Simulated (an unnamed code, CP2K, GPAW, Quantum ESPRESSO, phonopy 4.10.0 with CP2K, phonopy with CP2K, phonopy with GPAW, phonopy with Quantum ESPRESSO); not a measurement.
# RbSnH3 (Pm-3m): frozen phonons in the unit cell, part 3 of 3

Aim: the zone-centre modes of RbSnH3 (Pm-3m) from the forces on displaced atoms, in more than one program.

Quantum ESPRESSO 7.5; DFT PBE, scalar-relativistic, plane waves, JTH PAW pseudopotentials (first level; the others are named where they enter).

So far, highest optical zone-centre mode (no LO-TO term) (cm⁻¹): step 5 (from forces to phonons, Quantum ESPRESSO PBE (own cell)) 575; step 8 (from forces to phonons, GPAW PBE (own cell)) 576.

The structure was built from a prototype and need not be the compound's stable phase.

### 12. From forces to phonons, CP2K GFN1-xTB

Level of this step: GFN1-xTB tight binding, periodic (phonopy 4.10.0 with CP2K).

Contents of phonons.py:

```python
import numpy as np
import phonopy

ph = phonopy.load('phonopy_disp.yaml', produce_fc=False, is_nac=False)
f = np.load('forces.npy')
ph.forces = f - f.mean(axis=1, keepdims=True)
ph.produce_force_constants()
ph.symmetrize_force_constants()
ph.run_qpoints([[0, 0, 0]])
print('THz', np.round(ph.qpoints.frequencies[0], 3))
ph.set_irreps([0, 0, 0], degeneracy_tolerance=0.05)
ph.show_irreps()
```

Run with:

```sh
$ python phonons.py
```

What it wrote:

```text
THz [-25.654 -25.654 -25.654  -0.     -0.      0.      4.786   4.786   4.786
  20.52   20.52   20.52   21.522  21.522  21.522]

-------------------------------
  Irreducible representations
-------------------------------
q-point: [0. 0. 0.]
Point group: m-3m
Point group at q-point: m-3m

Original rotation matrices:

     1         2         3         4         5         6
 --------  --------  --------  --------  --------  --------
  1  0  0  -1  0  0   0 -1  0   0  1  0  -1  0  0   1  0  0
  0  1  0   0 -1  0   1  0  0  -1  0  0   0 -1  0   0  1  0
  0  0  1   0  0 -1   0  0  1   0  0 -1   0  0  1   0  0 -1

     7         8         9        10        11        12
 --------  --------  --------  --------  --------  --------
[...]
13        14        15        16        17        18
 --------  --------  --------  --------  --------  --------
[...]
37        38        39        40        41        42
[...]
43        44        45        46        47        48
[...]
Transformation matrix:

 1.000  0.000  0.000
[...]
C2        sgd       C3        S6        C4        S4
[...]
C3        S6        C2        sgd       C3        S6
[...]
C4        S4        C3        S6        C4        S4
[...]
C3        S6        C2        sgd       C3        S6
 --------  --------  --------  --------  --------  --------
[...]
C2        sgd       C3        S6        C4        S4
 --------  --------  --------  --------  --------  --------
[...]
0  0 -1   0  0  1   0  0 -1   0  0  1   0  0 -1   0  0  1
  0 -1  0   0  1  0  -1  0  0   1  0  0   0  1  0   0 -1  0

Character table:

  1 ( -25.654): T1u
    ( 3,   0.0) ( 3, 180.0) ( 1,   0.0) ( 1, 180.0) ( 1, 180.0) ( 1,   0.0)
    ( 1,   0.0) ( 1, 180.0) ( 1, 180.0) ( 1,   0.0) ( 1, 180.0) ( 1,   0.0)
    ( 1, 180.0) ( 1,   0.0) ( 1, 180.0) ( 1,   0.0) ( 0,   0.0) ( 0,   0.0)
[...]
4 (  -0.000): T1u
[...]
7 (   4.786): T1u
[...]
10 (  20.520): T2u
[...]
13 (  21.522): T1u
[...]
( 0,   0.0) ( 0,   0.0) ( 1, 180.0) ( 1,   0.0) ( 0,   0.0) ( 0,   0.0)
    ( 1, 180.0) ( 1,   0.0) ( 0,   0.0) ( 0,   0.0) ( 1,   0.0) ( 1, 180.0)
```

Worked out from the results:

| Item | Value |
| --- | --- |
| highest optical zone-centre mode (no LO-TO term) | 717.9 cm⁻¹ |
| lowest optical zone-centre mode | -855.7 cm⁻¹ |

No LO-TO term; unit eigenvectors of the mass-weighted matrix. The modes at Γ (shares of kinetic energy by element, %) (negative means imaginary):

```csv
mode,frequency (cm⁻¹),symmetry,Rb %,Sn %,H %
1,-855.7,T1u,0,1,99
2,-855.7,T1u,0,1,99
3,-855.7,T1u,0,1,99
4,0.0,T1u,41,57,1
5,0.0,T1u,41,57,1
6,0.0,T1u,41,57,1
7,159.7,T1u,58,42,0
8,159.7,T1u,58,42,0
9,159.7,T1u,58,42,0
10,684.5,T2u,0,0,100
11,684.5,T2u,0,0,100
12,684.5,T2u,0,0,100
13,717.9,T1u,1,0,99
14,717.9,T1u,1,0,99
15,717.9,T1u,1,0,99
```

Displacements in mode 2 (-855.7 cm⁻¹), the largest set to 1:
```
Rb1  0.00  0.00  0.00
Sn2  0.00  0.00 -0.01
H3   0.00 -0.01  1.00
H4   0.00  0.09 -0.09
H5   0.00 -0.01 -0.09
```

Displacements in mode 15 (717.9 cm⁻¹), the largest set to 1:
```
Rb1  0.00  0.00 -0.01
Sn2  0.00  0.00 -0.01
H3   0.00 -0.07  0.18
H4   0.00 -0.01  1.00
H5   0.00 -0.07  1.00
```

The highest optical mode goes from 575 cm⁻¹ in the first level to 718 cm⁻¹ in the same cell, which was relaxed with PBE and not with GFN1-xTB.

### 13. The two compared: Quantum ESPRESSO PBE JTH PAW 40 (own cell) and CP2K GFN1-xTB

Worked out from the results:

```yaml
root_mean_square_difference: 171.2 cm⁻¹
largest_difference: 264.9 cm⁻¹
```

Optical modes, paired by symmetry label. Frequencies side by side, by row:

```csv
q (reciprocal lattice),mode,Quantum ESPRESSO PBE JTH PAW 40 (own cell) (cm⁻¹),CP2K GFN1-xTB (cm⁻¹)
0 0 0,1,-1121,-855.7
0 0 0,2,-1121,-855.7
0 0 0,3,-1121,-855.7
0 0 0,7,76.11,159.7
0 0 0,8,76.11,159.7
0 0 0,9,76.11,159.7
0 0 0,10,544.2,684.5
0 0 0,11,544.2,684.5
0 0 0,12,544.2,684.5
0 0 0,13,575.2,717.9
0 0 0,14,575.2,717.9
0 0 0,15,575.2,717.9
```

The largest difference on the solved modes is 264.9 cm⁻¹, 24 % of the first level's largest frequency in size, on a mode that goes from 1121i to 856i cm⁻¹.

### 14. The ladder

Results are set side by side.

Optical modes at the zone centre, no LO-TO term. Levels:

```
                                     level  volume (Å³/atom)  highest (cm⁻¹)  median (cm⁻¹)  lowest optical (cm⁻¹)  imaginary modes
Quantum ESPRESSO PBE JTH PAW 40 (own cell)             17.42           575.2          310.2                  -1121                3
                   GPAW PBE 650 (own cell)              17.4           575.8          309.7                  -1133                3
                             CP2K GFN1-xTB             17.42           717.9          422.1                 -855.7                3
```

The highest mode spans 575.2 to 717.9 cm⁻¹ over the rows.

### 15. Summary of results

```
space group after relaxation                                                : Pm-3m
highest and lowest optical mode, Quantum ESPRESSO PBE JTH PAW 40 (own cell) : 575 and -1121 cm⁻¹
highest and lowest optical mode, GPAW PBE 650 (own cell)                    : 576 and -1133 cm⁻¹
highest and lowest optical mode, CP2K GFN1-xTB                              : 718 and -856 cm⁻¹
highest optical zone-centre mode (no LO-TO term) (first level)              : 575.2 cm⁻¹
```

What this shows: With Quantum ESPRESSO PBE the optical modes of RbSnH3 at the zone centre run from 1121i to 575 cm⁻¹, so the structure is a saddle point at this level. In the first level's cell, CP2K GFN1-xTB misses Quantum ESPRESSO PBE JTH PAW 40 by 15 % of its largest frequency in size (root mean square). Each in its own relaxed cell, GPAW PBE 650 misses Quantum ESPRESSO PBE JTH PAW 40 by 0.54 % of its largest frequency in size (root mean square). GPAW PBE 650 (own cell) and CP2K GFN1-xTB stand 16 % apart by the same measure. Imaginary modes count as negative numbers here; near zero a small change of the force constants moves a frequency far, so these shares overstate differences in soft modes and another measure could rank the levels otherwise. No phonons were obtained from GPAW PBE szp(dzp). Every level has imaginary modes at the zone centre, so this structure is a saddle point. Fitted and semiempirical models are trusted only near the systems that they were fitted to. These are harmonic frequencies at zero temperature: anharmonic shifts and linewidths and thermal expansion are left out. In a metal the frequencies hang on the k mesh and the smearing, most of all near Kohn anomalies. The structure is a hypothetical one, built on a prototype. The electrons are smeared by 0.0999611 and 0.1 eV in the forces, which acts like an electron temperature; in a metal or semimetal, modes can move by several per cent with it and with the k mesh.

Wall times in the study that this comes from, which may hold more runs than are used here (RbSnH3, 5 atoms), on shared hosts:

| program | run | level | k-mesh | cutoff | supercell | hardware | wall time |
| --- | --- | --- | --- | --- | --- | --- | --- |
| unnamed code | SCF | PBE | 4×4×4 | 420 eV | – | 4 threads of Arm Neoverse V2 | 0.59 s |

[Host names and launcher messages were left out of these logs when they were recorded.]

[Logs are printed without paths, hosts, clocks, repeated set-up lines and the standing remarks that a program may print on its own settings, such as how far it seeks lower states.]

[Hosts, paths, dates, database ids (printed as entryN), source tags and the programs' standing remarks are cut or masked in the printed files.]
